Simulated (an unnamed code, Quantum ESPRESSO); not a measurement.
## Si (111), diamond: biaxial strain and the free axis

A thin film takes the in-plane lattice of its substrate and is free along the normal. How do the free axis and the stress follow the misfit? The strained cell has c along the film normal; unstrained it is a = 3.8404 Å, b = 3.8404 Å, c = 9.4070 Å, α = 90.00°, β = 90.00°, γ = 120.00°, with 6 atoms.

Calculated with Quantum ESPRESSO 7.5, PBEsol, PseudoDojo 0.4.1 norm-conserving potentials, cutoff 1170 eV, Fermi–Dirac smearing 0.02 eV, k-mesh 8×8×3, no spin polarisation, no spin-orbit coupling.

Relaxed positions at 0 %:

```csv
atom,x,y,z
Si,0.0000,0.0000,0.5000
Si,0.0000,0.0000,0.7500
Si,0.3333,0.6667,0.8333
Si,0.3333,0.6667,0.0833
Si,0.6667,0.3333,0.1667
Si,0.6667,0.3333,0.4167
```

```
ε∥ (%)   a (Å)   c (Å)  ε⊥ (%)  σ (GPa, tension positive)
    −3  3.7252  9.5430   1.446                      −7.12
    −2  3.7636  9.4944   0.929                      −4.65
     0  3.8404  9.4056  −0.015                      −0.03
     1  3.8788  9.3640  −0.457                       2.07
     2  3.9172  9.3240  −0.882                       4.03
     3  3.9556  9.2869  −1.276                       5.85
```

**Question.** A film of this kind shows the reflection with d = c/9 at 2θ = 94.401° (Cu Kα1, λ = 1.5406 Å). What are its in-plane strain and stress?

Least squares with y = y0 + y1 ε + y2 ε² (ε in %) gives ε⊥ = −0.017 + (−0.4533) ε + (0.0112) ε² and σ = −0.03 + (2.164) ε + (−0.067) ε² GPa. The linear terms put the ratio of free to applied strain at −0.453 and the biaxial modulus at 216 GPa.

Bragg's law gives c = 9λ/(2 sin θ) = 9.4485 Å, so ε⊥ = 0.441 %. Solving the quadratic for the root near zero gives ε∥ = −0.99 % and σ = −2.24 GPa. The run was made at −1 % and its stress is −2.28 GPa.

The negative ε² term means that the crystal stiffens in compression and softens in tension.

The same fit over all rows at other levels or in other programs gives the strain ratio = −0.463 with PBEsol (Quantum ESPRESSO, GBRV) and −0.466 with PBEsol (unnamed code).

Measured cost of this study's runs, whether or not they are used above (PBEsol, Si), on shared hosts:

| program | run | atoms | k-mesh | cutoff | hardware | runs | wall time |
| --- | --- | --- | --- | --- | --- | --- | --- |
| unnamed code | cell relaxation | 2 | 9×9×9 | 600 eV | 8 threads of Arm Neoverse V1 | 1 | 1.5 s |
| unnamed code | cell relaxation and bands | 6 | 8×8×3 | 600 eV | 8 threads of Arm Neoverse V1 | 7 | 4.5 to 5.7 s each |

[Logs are printed without paths, hosts, clocks, repeated set-up lines and the standing remarks that a program may print on its own settings, such as how far it seeks lower states.]
